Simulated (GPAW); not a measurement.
# Settings that the conductance of a C4 chain between two Cr chains needs, part 3 of 4

How do the numerical settings move the conductance of a C4 chain between two Cr chains?

GPAW 26.7.0; GPAW LCAO, PAW setups; Landauer transmission from Green's functions with principal layers (ASE), zero bias.

So far, conductance (G₀): step 2 (the reference run) 0.933; step 4 (width of the vacuum box, box 6 × 6 Å) 0.897; step 5 (varying the width of the vacuum box, box 7.5 × 7.5 Å) 0.927; step 7 (varying the width of the vacuum box, box 13 × 13 Å) 0.929; step 10 (periods in a principal layer) 0.937.

## (11) Varying the periods in a principal layer

The input, run.py:

```python
import json
import numpy as np
from ase import Atoms
from ase.transport.calculators import TransportCalculator
from gpaw import GPAW, FermiDirac
from gpaw.lcao.tools import get_lcao_hamiltonian
from scipy.linalg import eigh

# The junction with lead layers at both ends, along the third cell vector
device = Atoms(
    ['Cr', 'Cr', 'Cr', 'Cr', 'Cr', 'C', 'C', 'C', 'C', 'Cr', 'Cr', 'Cr', 'Cr', 'Cr'],
    positions=[
        [4.50000, 4.50000, 1.20000],
        [4.50000, 4.50000, 3.60000],
        [4.50000, 4.50000, 6.00000],
        [4.50000, 4.50000, 8.40000],
        [4.50000, 4.50000, 10.80000],
        [4.50000, 4.50000, 12.55990],
        [4.50000, 4.50000, 13.78990],
        [4.50000, 4.50000, 15.12990],
        [4.50000, 4.50000, 16.35990],
        [4.50000, 4.50000, 18.11980],
        [4.50000, 4.50000, 20.51980],
        [4.50000, 4.50000, 22.91980],
        [4.50000, 4.50000, 25.31980],
        [4.50000, 4.50000, 27.71980]],
    cell=[[9.0, 0.0, 0.0], [0.0, 9.0, 0.0], [0.0, 0.0, 28.9198]],
    pbc=True,
    magmoms=[4.0, 4.0, 4.0, 4.0, 4.0, 0.0, 0.0, 0.0, 0.0, 4.0, 4.0, 4.0, 4.0, 4.0])

# One principal layer of the lead: the first 4 atoms of the device
lead = Atoms(
    ['Cr', 'Cr', 'Cr', 'Cr'],
    positions=[
        [4.50000, 4.50000, 1.20000],
        [4.50000, 4.50000, 3.60000],
        [4.50000, 4.50000, 6.00000],
        [4.50000, 4.50000, 8.40000]],
    cell=[[9.0, 0.0, 0.0], [0.0, 9.0, 0.0], [0.0, 0.0, 9.6]],
    pbc=True,
    magmoms=[4.0, 4.0, 4.0, 4.0])

settings = dict(mode='lcao', basis='dzp', xc='PBE', h=0.18,
                occupations=FermiDirac(0.1), maxiter=250,
                mixer=dict(beta=0.05, nmaxold=8, weight=100.0),
                convergence=dict(density=0.0001))
energies = np.arange(-2, 2 + 1e-9, 0.05)
eta = 0.0001
n1, n2 = 1, 1
# k and -k transmit alike, so half of the mesh across the current serves
mesh = [(i, j) for i in range(n1) for j in range(n2) if (i, j) <= (-i % n1, -j % n2)]
weights = np.array([1 if (i, j) == (-i % n1, -j % n2) else 2 for i, j in mesh]) / (n1 * n2)

# [... helper functions left out ...]
fermi_lead = ground_state(lead, (1, 1, 12), 'lead.txt')
fermi_device = ground_state(device, (1, 1, 3), 'device.txt')
# [... loop over the mesh left out, but for ...]
        # Shift the lead onto the potential of the device's first layer
        shift = ((H[:, 0, 0] - H0[:, 0, 0]) / S0[0, 0]).real.mean()
# [...]
kT = 8.617333e-5 * 77
bias = [0.1, 0.2, 0.5, 1.0, 1.5, 2.0]
# [... integrals and printing left out ...]
```

Launch:

```console
$ OMP_NUM_THREADS=1 OPENBLAS_NUM_THREADS=2 python run.py
```

The program printed:

```text
basis functions: device 202, principal layer 60
Fermi level: lead -1.7630 eV, device -2.2183 eV; lead shifted by 0.0066 eV
largest coupling past the next layer 1.20e-15 eV, largest misfit of the first layer 0.110 eV
  E-E_F (eV)   T up        T down      [channel counts left out]
    -2.000    1.8466e+00  2.4762e-04
    -1.950    1.8662e+00  2.8030e-04
    -1.900    1.8824e+00  3.0903e-04
[...]
1.950    3.5376e-03  1.9878e+00
     2.000    3.5403e-03  1.9924e+00
conductance at 77 K: 0.93299 G0 a cell; thermopower 0.469 uV/K
current from the zero-bias T(E) at 0.1 V: 7.222 uA
current from the zero-bias T(E) at 0.2 V: 14.396 uA
current from the zero-bias T(E) at 0.5 V: 29.364 uA
current from the zero-bias T(E) at 1.0 V: 55.976 uA
current from the zero-bias T(E) at 1.5 V: 93.984 uA
current from the zero-bias T(E) at 2.0 V: 132.52 uA
```

The job ended after 2.5 min (2 threads of Intel Xeon 6975P-C (Granite Rapids), shared host; peak memory 1.8 GiB).

The conductance equals that of the base run to 0.2 %. Couplings past the next layer reach 1.2e-15 eV, small enough to drop; the matrix elements of the cell's first layer differ from the bulk lead's by up to 0.11 eV. That layer keeps its own values in the calculation, and only beyond it is the lead taken as perfect.

## (12) Convergence in the periods in a principal layer

The runs and the base run on one axis.

This step: convergence of the conductance (GPAW 26.7.0).

The conductance by periods in a principal layer:

| periods in a principal layer | conductance (G₀) |
| --- | --- |
| 2.000 | 0.937 |
| 3.000 | 0.933 |
| 4.000 | 0.933 |

## (13) Broadening: eta = 1e-06

The broadening keeps the Green's functions finite; too large a value absorbs electrons where channels are open and leaks them where none are.

This step: GPAW LCAO, PAW setups; Landauer transmission from Green's functions with principal layers (ASE), zero bias (GPAW 26.7.0).

run.py, as its differences from that of step 11:

```diff
@@ -30,5 +30,5 @@
 
-# One principal layer of the lead: the first 4 atoms of the device
+# One principal layer of the lead: the first 3 atoms of the device
 lead = Atoms(
-    ['Cr', 'Cr', 'Cr', 'Cr'],
+    ['Cr', 'Cr', 'Cr'],
     positions=[
@@ -36,7 +36,6 @@
         [4.50000, 4.50000, 3.60000],
-        [4.50000, 4.50000, 6.00000],
-        [4.50000, 4.50000, 8.40000]],
-    cell=[[9.0, 0.0, 0.0], [0.0, 9.0, 0.0], [0.0, 0.0, 9.6]],
+        [4.50000, 4.50000, 6.00000]],
+    cell=[[9.0, 0.0, 0.0], [0.0, 9.0, 0.0], [0.0, 0.0, 7.2]],
     pbc=True,
-    magmoms=[4.0, 4.0, 4.0, 4.0])
+    magmoms=[4.0, 4.0, 4.0])
 
@@ -47,3 +46,3 @@
 energies = np.arange(-2, 2 + 1e-9, 0.05)
-eta = 0.0001
+eta = 1e-06
 n1, n2 = 1, 1
@@ -54,3 +53,3 @@
 # [... helper functions left out ...]
-fermi_lead = ground_state(lead, (1, 1, 12), 'lead.txt')
+fermi_lead = ground_state(lead, (1, 1, 16), 'lead.txt')
 fermi_device = ground_state(device, (1, 1, 3), 'device.txt')
```

The program printed:

```text
basis functions: device 202, principal layer 45
Fermi level: lead -1.7630 eV, device -2.2183 eV; lead shifted by 0.0067 eV
largest coupling past the next layer 4.63e-05 eV, largest misfit of the first layer 0.061 eV
  E-E_F (eV)   T up        T down      [channel counts left out]
    -2.000    1.8498e+00  2.4810e-04
    -1.950    1.8693e+00  2.8087e-04
    -1.900    1.8855e+00  3.0966e-04
    -1.850    1.8990e+00  3.3370e-04
    -1.800    1.9104e+00  3.5262e-04
    -1.750    1.9203e+00  3.6645e-04
    -1.700    1.9291e+00  3.7555e-04
    -1.650    1.9373e+00  3.8046e-04
    -1.600    1.9451e+00  3.8186e-04
    -1.550    1.9528e+00  3.8048e-04
    -1.500    1.9604e+00  3.7696e-04
    -1.450    1.9679e+00  3.7187e-04
    -1.400    1.9751e+00  3.6542e-04
    -1.350    1.9819e+00  3.6768e-04
    -1.300    1.9880e+00  3.5448e-04
    -1.250    1.9933e+00  3.4762e-04
[...]
1.650    3.5140e-03  1.9535e+00
     1.700    3.5186e-03  1.9602e+00
     1.750    3.5230e-03  1.9669e+00
     1.800    3.5271e-03  1.9733e+00
     1.850    3.5310e-03  1.9794e+00
     1.900    3.5345e-03  1.9851e+00
     1.950    3.5376e-03  1.9903e+00
     2.000    3.5404e-03  1.9949e+00
conductance at 77 K: 0.93505 G0 a cell; thermopower 0.4604 uV/K
current from the zero-bias T(E) at 0.1 V: 7.2381 uA
current from the zero-bias T(E) at 0.2 V: 14.429 uA
current from the zero-bias T(E) at 0.5 V: 29.43 uA
current from the zero-bias T(E) at 1.0 V: 56.109 uA
current from the zero-bias T(E) at 1.5 V: 94.199 uA
current from the zero-bias T(E) at 2.0 V: 132.8 uA
```

The job ended after 2.4 min (2 threads; peak memory 1.7 GiB).

This step gave:

* conductance: 0.9351 G₀
* largest coupling past the next principal layer: 4.63e-5 eV
* largest misfit of the first principal layer: 0.06097 eV
* shift that aligns the lead: 0.006652 eV
* basis functions of a principal layer: 45
* transmission at the Fermi level, spin up: 1.871

Each spin. Transmission, zone mean against energy, zero at the Fermi level:

| energy (eV) | T, spin up | T, spin down |
| --- | --- | --- |
| -2.00 | 1.85 | 2.5e-4 |
| -1.85 | 1.90 | 3.3e-4 |
| -1.70 | 1.93 | 3.8e-4 |
| -1.60 | 1.95 | 3.8e-4 |
| -1.45 | 1.97 | 3.7e-4 |
| -1.30 | 1.99 | 3.5e-4 |
| -1.15 | 2.00 | 3.4e-4 |
| -1.05 | 2.00 | 3.3e-4 |
| -0.90 | 2.00 | 3.2e-4 |
| -0.75 | 1.99 | 3.1e-4 |
| -0.60 | 1.98 | 3.1e-4 |
| -0.50 | 1.97 | 3.1e-4 |
| -0.35 | 1.95 | 3.2e-4 |
| -0.20 | 1.93 | 3.2e-4 |
| -0.05 | 1.89 | 3.2e-4 |
| 0.00 | 1.87 | 3.2e-4 |
| 0.05 | 1.84 | 3.2e-4 |
| 0.20 | 0.00346 | 3.0e-4 |
| 0.35 | 0.00340 | 2.8e-4 |
| 0.50 | 0.00339 | 1.86 |
| 0.60 | 0.00339 | 1.95 |
| 0.75 | 0.00341 | 1.99 |
| 0.90 | 0.00343 | 1.99 |
| 1.05 | 0.00345 | 1.96 |
| 1.15 | 0.00346 | 1.94 |
| 1.30 | 0.00348 | 1.92 |
| 1.45 | 0.00349 | 1.93 |
| 1.60 | 0.00351 | 1.95 |
| 1.70 | 0.00352 | 1.96 |
| 1.85 | 0.00353 | 1.98 |
| 2.00 | 0.00354 | 1.99 |

Not self-consistent under bias; the bias window is split evenly. The current through one cell, from the zero-bias transmission by bias:

| bias (V) | current through one cell, from the zero-bias transmission (μA) |
| --- | --- |
| 0.100 | 7.24 |
| 0.200 | 14.4 |
| 0.500 | 29.4 |
| 1.000 | 56.1 |
| 1.500 | 94.2 |
| 2.000 | 133 |

The conductance, 0.935 G₀, lies 0.2 % above that of the base run.

## (14) Broadening: eta = 0.001

run.py, as its differences from that of step 13:

```diff
@@ -46,3 +46,3 @@
 energies = np.arange(-2, 2 + 1e-9, 0.05)
-eta = 1e-06
+eta = 0.001
 n1, n2 = 1, 1
```

The program printed:

```text
basis functions: device 202, principal layer 45
Fermi level: lead -1.7630 eV, device -2.2183 eV; lead shifted by 0.0067 eV
largest coupling past the next layer 4.63e-05 eV, largest misfit of the first layer 0.061 eV
  E-E_F (eV)   T up        T down      [channel counts left out]
    -2.000    1.8180e+00  2.4412e-04
    -1.950    1.8378e+00  2.7656e-04
    -1.900    1.8543e+00  3.0511e-04
    -1.850    1.8681e+00  3.2899e-04
    -1.800    1.8799e+00  3.4783e-04
    -1.750    1.8901e+00  3.6166e-04
    -1.700    1.8992e+00  3.7081e-04
    -1.650    1.9077e+00  3.7583e-04
    -1.600    1.9158e+00  3.7738e-04
    -1.550    1.9237e+00  3.7616e-04
    -1.500    1.9315e+00  3.7282e-04
    -1.450    1.9391e+00  3.6791e-04
    -1.400    1.9464e+00  3.6165e-04
    -1.350    1.9534e+00  3.6438e-04
    -1.300    1.9596e+00  3.5099e-04
    -1.250    1.9649e+00  3.4428e-04
[...]
1.650    3.4964e-03  1.9272e+00
     1.700    3.5011e-03  1.9343e+00
     1.750    3.5056e-03  1.9412e+00
     1.800    3.5098e-03  1.9478e+00
     1.850    3.5137e-03  1.9541e+00
     1.900    3.5173e-03  1.9601e+00
     1.950    3.5205e-03  1.9655e+00
     2.000    3.5232e-03  1.9703e+00
conductance at 77 K: 0.9144 G0 a cell; thermopower 0.5497 uV/K
current from the zero-bias T(E) at 0.1 V: 7.0771 uA
current from the zero-bias T(E) at 0.2 V: 14.1 uA
current from the zero-bias T(E) at 0.5 V: 28.831 uA
current from the zero-bias T(E) at 1.0 V: 54.835 uA
current from the zero-bias T(E) at 1.5 V: 92.119 uA
current from the zero-bias T(E) at 2.0 V: 130.06 uA
```

The job ended after 2.5 min (2 threads; peak memory 1.7 GiB).

Numbers from this step:

```
conductance                                : 0.9144 G₀
transmission at the Fermi level, spin up   : 1.829
transmission at the Fermi level, spin down : 3.17e-4
```

Each spin. Transmission, zone mean against energy, zero at the Fermi level:

| energy (eV) | T, spin up | T, spin down |
| --- | --- | --- |
| -2.00 | 1.82 | 2.4e-4 |
| -1.90 | 1.85 | 3.1e-4 |
| -1.80 | 1.88 | 3.5e-4 |
| -1.70 | 1.90 | 3.7e-4 |
| -1.55 | 1.92 | 3.8e-4 |
| -1.45 | 1.94 | 3.7e-4 |
| -1.35 | 1.95 | 3.6e-4 |
| -1.25 | 1.96 | 3.4e-4 |
| -1.15 | 1.97 | 3.3e-4 |
| -1.05 | 1.97 | 3.2e-4 |
| -0.90 | 1.97 | 3.1e-4 |
| -0.80 | 1.96 | 3.1e-4 |
| -0.70 | 1.96 | 3.1e-4 |
| -0.60 | 1.95 | 3.1e-4 |
| -0.50 | 1.94 | 3.1e-4 |
| -0.40 | 1.93 | 3.1e-4 |
| -0.25 | 1.90 | 3.2e-4 |
| -0.15 | 1.88 | 3.2e-4 |
| -0.05 | 1.85 | 3.2e-4 |
| 0.00 | 1.83 | 3.2e-4 |
| 0.05 | 1.80 | 3.2e-4 |
| 0.15 | 1.56 | 3.1e-4 |
| 0.25 | 0.00341 | 2.9e-4 |
| 0.40 | 0.00337 | 1.73 |
| 0.50 | 0.00337 | 1.80 |
| 0.60 | 0.00337 | 1.90 |
| 0.70 | 0.00338 | 1.94 |
| 0.80 | 0.00339 | 1.95 |
| 0.90 | 0.00341 | 1.95 |
| 1.05 | 0.00343 | 1.92 |
| 1.15 | 0.00344 | 1.91 |
| 1.25 | 0.00345 | 1.90 |
| 1.35 | 0.00346 | 1.89 |
| 1.45 | 0.00348 | 1.90 |
| 1.55 | 0.00349 | 1.91 |
| 1.70 | 0.00350 | 1.93 |
| 1.80 | 0.00351 | 1.95 |
| 1.90 | 0.00352 | 1.96 |
| 2.00 | 0.00352 | 1.97 |

Not self-consistent under bias; the bias window is split evenly. Table of current through one cell, from the zero-bias transmission by bias:

| bias (V) | current through one cell, from the zero-bias transmission (μA) |
| --- | --- |
| 0.100 | 7.08 |
| 0.200 | 14.1 |
| 0.500 | 28.8 |
| 1.000 | 54.8 |
| 1.500 | 92.1 |
| 2.000 | 130 |

The conductance, 0.914 G₀, lies 2.0 % below that of the base run.

## (15) Varying the broadening: eta = 0.01

run.py, as its differences from that of step 14:

```diff
@@ -46,3 +46,3 @@
 energies = np.arange(-2, 2 + 1e-9, 0.05)
-eta = 0.001
+eta = 0.01
 n1, n2 = 1, 1
```

The program printed:

```text
basis functions: device 202, principal layer 45
Fermi level: lead -1.7630 eV, device -2.2183 eV; lead shifted by 0.0067 eV
largest coupling past the next layer 4.63e-05 eV, largest misfit of the first layer 0.061 eV
  E-E_F (eV)   T up        T down      [channel counts left out]
    -2.000    1.5546e+00  2.1106e-04
    -1.950    1.5767e+00  2.4068e-04
    -1.900    1.5956e+00  2.6706e-04
[...]
1.950    3.3694e-03  1.7552e+00
     2.000    3.3727e-03  1.7615e+00
conductance at 77 K: 0.74737 G0 a cell; thermopower 1.364 uV/K
current from the zero-bias T(E) at 0.1 V: 5.7757 uA
current from the zero-bias T(E) at 0.2 V: 11.457 uA
current from the zero-bias T(E) at 0.5 V: 23.979 uA
current from the zero-bias T(E) at 1.0 V: 44.902 uA
current from the zero-bias T(E) at 1.5 V: 75.728 uA
current from the zero-bias T(E) at 2.0 V: 108.23 uA
```

Elapsed: 2.6 min, on 2 threads; peak memory 1.7 GiB.

Each spin. Table of transmission, zone mean by energy, zero at the Fermi level:

| energy (eV) | T, spin up | T, spin down |
| --- | --- | --- |
| -2.000 | 1.55 | 2.1e-4 |
| -1.800 | 1.63 | 3.1e-4 |
| -1.600 | 1.67 | 3.4e-4 |
| -1.400 | 1.71 | 3.3e-4 |
| -1.200 | 1.73 | 3.1e-4 |
| -1.050 | 1.74 | 3.0e-4 |
| -1.000 | 1.74 | 2.9e-4 |
| -0.800 | 1.73 | 2.9e-4 |
| -0.600 | 1.71 | 2.9e-4 |
| -0.400 | 1.68 | 2.9e-4 |
| -0.200 | 1.62 | 2.9e-4 |
| 0.000 | 1.50 | 2.9e-4 |
| 0.200 | 0.0915 | 2.8e-4 |
| 0.400 | 0.00321 | 0.893 |
| 0.600 | 0.00321 | 1.46 |
| 0.800 | 0.00323 | 1.60 |
| 1.000 | 0.00326 | 1.64 |
| 1.200 | 0.00329 | 1.64 |
| 1.400 | 0.00331 | 1.66 |
| 1.600 | 0.00334 | 1.70 |
| 1.800 | 0.00336 | 1.73 |
| 2.000 | 0.00337 | 1.76 |

The conductance, 0.747 G₀, lies 20 % below that of the base run.

## (16) Varying the broadening: eta = 0.05

run.py, as its differences from that of step 15:

```diff
@@ -46,3 +46,3 @@
 energies = np.arange(-2, 2 + 1e-9, 0.05)
-eta = 0.01
+eta = 0.05
 n1, n2 = 1, 1
```

The program printed:

```text
basis functions: device 202, principal layer 45
Fermi level: lead -1.7630 eV, device -2.2183 eV; lead shifted by 0.0067 eV
largest coupling past the next layer 4.63e-05 eV, largest misfit of the first layer 0.061 eV
  E-E_F (eV)   T up        T down      [channel counts left out]
    -2.000    7.7553e-01  1.1152e-04
    -1.950    7.9778e-01  1.3075e-04
    -1.900    8.1797e-01  1.4872e-04
[...]
1.950    2.7714e-03  1.0612e+00
     2.000    2.7765e-03  1.0705e+00
conductance at 77 K: 0.30331 G0 a cell; thermopower 5.01 uV/K
current from the zero-bias T(E) at 0.1 V: 2.3334 uA
current from the zero-bias T(E) at 0.2 V: 4.5751 uA
current from the zero-bias T(E) at 0.5 V: 10.016 uA
current from the zero-bias T(E) at 1.0 V: 19.446 uA
current from the zero-bias T(E) at 1.5 V: 33.386 uA
current from the zero-bias T(E) at 2.0 V: 49.891 uA
```

It took 2.6 min on 2 threads; peak memory 1.7 GiB.

Each spin. Transmission, zone mean against energy, zero at the Fermi level:

| energy (eV) | T, spin up | T, spin down |
| --- | --- | --- |
| -2.00 | 0.776 | 1.1e-4 |
| -1.90 | 0.818 | 1.5e-4 |
| -1.80 | 0.853 | 1.8e-4 |
| -1.70 | 0.883 | 2.0e-4 |
| -1.55 | 0.919 | 2.2e-4 |
| -1.45 | 0.940 | 2.2e-4 |
| -1.35 | 0.958 | 2.2e-4 |
| -1.25 | 0.972 | 2.1e-4 |
| -1.15 | 0.982 | 2.1e-4 |
| -1.05 | 0.988 | 2.1e-4 |
| -1.00 | 0.989 | 2.1e-4 |
| -0.90 | 0.987 | 2.0e-4 |
| -0.80 | 0.982 | 2.0e-4 |
| -0.70 | 0.972 | 2.0e-4 |
| -0.60 | 0.957 | 2.0e-4 |
| -0.50 | 0.937 | 2.1e-4 |
| -0.40 | 0.908 | 2.1e-4 |
| -0.25 | 0.843 | 2.1e-4 |
| -0.15 | 0.777 | 2.1e-4 |
| -0.05 | 0.678 | 2.1e-4 |
| 0.00 | 0.609 | 2.1e-4 |
| 0.05 | 0.519 | 2.1e-4 |
| 0.15 | 0.220 | 2.0e-4 |
| 0.25 | 0.00503 | 2.0e-4 |
| 0.40 | 0.00257 | 0.0656 |
| 0.50 | 0.00256 | 0.286 |
| 0.60 | 0.00257 | 0.455 |
| 0.70 | 0.00259 | 0.579 |
| 0.80 | 0.00260 | 0.669 |
| 0.90 | 0.00262 | 0.736 |
| 1.05 | 0.00264 | 0.809 |
| 1.15 | 0.00266 | 0.845 |
| 1.25 | 0.00268 | 0.876 |
| 1.35 | 0.00269 | 0.906 |
| 1.45 | 0.00271 | 0.936 |
| 1.55 | 0.00272 | 0.965 |
| 1.70 | 0.00274 | 1.00 |
| 1.80 | 0.00275 | 1.03 |
| 1.90 | 0.00277 | 1.05 |
| 2.00 | 0.00278 | 1.07 |

The conductance, 0.303 G₀, lies 67 % below that of the base run.

## (17) Convergence in the broadening

The runs and the base run on one axis.

This step: convergence of the conductance (GPAW 26.7.0).

Conductance against log10 of the broadening in eV:

| log10 of the broadening in eV | conductance (G₀) |
| --- | --- |
| -6.00 | 0.935 |
| -4.00 | 0.933 |
| -3.00 | 0.914 |
| -2.00 | 0.747 |
| -1.30 | 0.303 |

## (18) Density threshold: conv = 0.1

The Hamiltonian is taken from the last density. The density threshold is one of the tests that end the cycle; the energy must settle too, so a loose value may not be the test that decides.

This step: GPAW LCAO, PAW setups; Landauer transmission from Green's functions with principal layers (ASE), zero bias (GPAW 26.7.0).

run.py, as its differences from that of step 16:

```diff
@@ -44,5 +44,5 @@
                 mixer=dict(beta=0.05, nmaxold=8, weight=100.0),
-                convergence=dict(density=0.0001))
+                convergence=dict(density=0.1))
 energies = np.arange(-2, 2 + 1e-9, 0.05)
-eta = 0.05
+eta = 0.0001
 n1, n2 = 1, 1
```

The program printed:

```text
basis functions: device 202, principal layer 45
Fermi level: lead -1.7627 eV, device -2.2329 eV; lead shifted by 0.0004 eV
largest coupling past the next layer 4.63e-05 eV, largest misfit of the first layer 0.062 eV
  E-E_F (eV)   T up        T down      [channel counts left out]
    -2.000    1.7649e+00  2.8986e-04
    -1.950    1.7953e+00  3.2060e-04
    -1.900    1.8205e+00  3.4738e-04
    -1.850    1.8413e+00  3.6967e-04
    -1.800    1.8588e+00  3.8723e-04
    -1.750    1.8737e+00  4.0010e-04
    -1.700    1.8869e+00  4.0862e-04
    -1.650    1.8988e+00  4.1334e-04
    -1.600    1.9099e+00  4.1505e-04
    -1.550    1.9205e+00  4.1473e-04
    -1.500    1.9306e+00  4.1390e-04
    -1.450    1.9404e+00  4.1611e-04
    -1.400    1.9498e+00  4.4204e-04
    -1.350    1.9586e+00  2.6198e-04
    -1.300    1.9668e+00  3.4240e-04
    -1.250    1.9741e+00  3.4693e-04
[...]
1.650    3.5732e-03  1.9615e+00
     1.700    3.5831e-03  1.9680e+00
     1.750    3.5928e-03  1.9735e+00
     1.800    3.6022e-03  1.9781e+00
     1.850    3.6112e-03  1.9820e+00
     1.900    3.6197e-03  1.9854e+00
     1.950    3.6276e-03  1.9884e+00
     2.000    3.6349e-03  1.9913e+00
conductance at 77 K: 0.82363 G0 a cell; thermopower 1.09 uV/K
current from the zero-bias T(E) at 0.1 V: 6.367 uA
current from the zero-bias T(E) at 0.2 V: 12.63 uA
current from the zero-bias T(E) at 0.5 V: 25.78 uA
current from the zero-bias T(E) at 1.0 V: 52.552 uA
current from the zero-bias T(E) at 1.5 V: 90.512 uA
current from the zero-bias T(E) at 2.0 V: 121.11 uA
```

The job ended after 1.7 min (2 threads; peak memory 1.7 GiB).

Numbers from this step:

- conductance: 0.8236 G₀
- largest misfit of the first principal layer: 0.06154 eV
- shift that aligns the lead: 3.88e-4 eV
- transmission at the Fermi level, spin up: 1.649
- transmission at the Fermi level, spin down: 3.40e-4

Each spin. Table of transmission, zone mean by energy, zero at the Fermi level:

| energy (eV) | T, spin up | T, spin down |
| --- | --- | --- |
| -2.00 | 1.76 | 2.9e-4 |
| -1.85 | 1.84 | 3.7e-4 |
| -1.70 | 1.89 | 4.1e-4 |
| -1.60 | 1.91 | 4.2e-4 |
| -1.45 | 1.94 | 4.2e-4 |
| -1.30 | 1.97 | 3.4e-4 |
| -1.15 | 1.99 | 3.4e-4 |
| -1.05 | 1.99 | 3.3e-4 |
| -0.90 | 0.953 | 3.2e-4 |
| -0.80 | 1.97 | 3.2e-4 |
| -0.75 | 1.97 | 3.2e-4 |
| -0.60 | 1.94 | 3.2e-4 |
| -0.50 | 1.91 | 3.2e-4 |
| -0.35 | 1.84 | 3.3e-4 |
| -0.20 | 1.77 | 3.4e-4 |
| -0.05 | 1.69 | 3.4e-4 |
| 0.00 | 1.65 | 3.4e-4 |
| 0.05 | 1.59 | 3.4e-4 |
| 0.20 | 0.00411 | 3.3e-4 |
| 0.35 | 0.00350 | 0.0551 |
| 0.50 | 0.00345 | 1.98 |
| 0.60 | 0.00344 | 1.98 |
| 0.75 | 0.00343 | 1.97 |
| 0.90 | 0.00344 | 1.96 |
| 1.05 | 0.00346 | 1.96 |
| 1.15 | 0.00348 | 1.94 |
| 1.30 | 0.00350 | 1.92 |
| 1.45 | 0.00353 | 1.93 |
| 1.60 | 0.00356 | 1.95 |
| 1.70 | 0.00358 | 1.97 |
| 1.85 | 0.00361 | 1.98 |
| 2.00 | 0.00363 | 1.99 |

Not self-consistent under bias; the bias window is split evenly. The current through one cell, from the zero-bias transmission by bias:

| bias (V) | current through one cell, from the zero-bias transmission (μA) |
| --- | --- |
| 0.100 | 6.37 |
| 0.200 | 12.6 |
| 0.500 | 25.8 |
| 1.000 | 52.6 |
| 1.500 | 90.5 |
| 2.000 | 121 |

The conductance, 0.824 G₀, lies 12 % below that of the base run.

[end of part 3 of 4]

[Logs are printed without paths, hosts, clocks, repeated set-up lines and the standing remarks that a program may print on its own settings, such as how far it seeks lower states.]

[Hosts, paths, dates, database ids (printed as entryN), source tags and the programs' standing remarks are cut or masked in the printed files.]
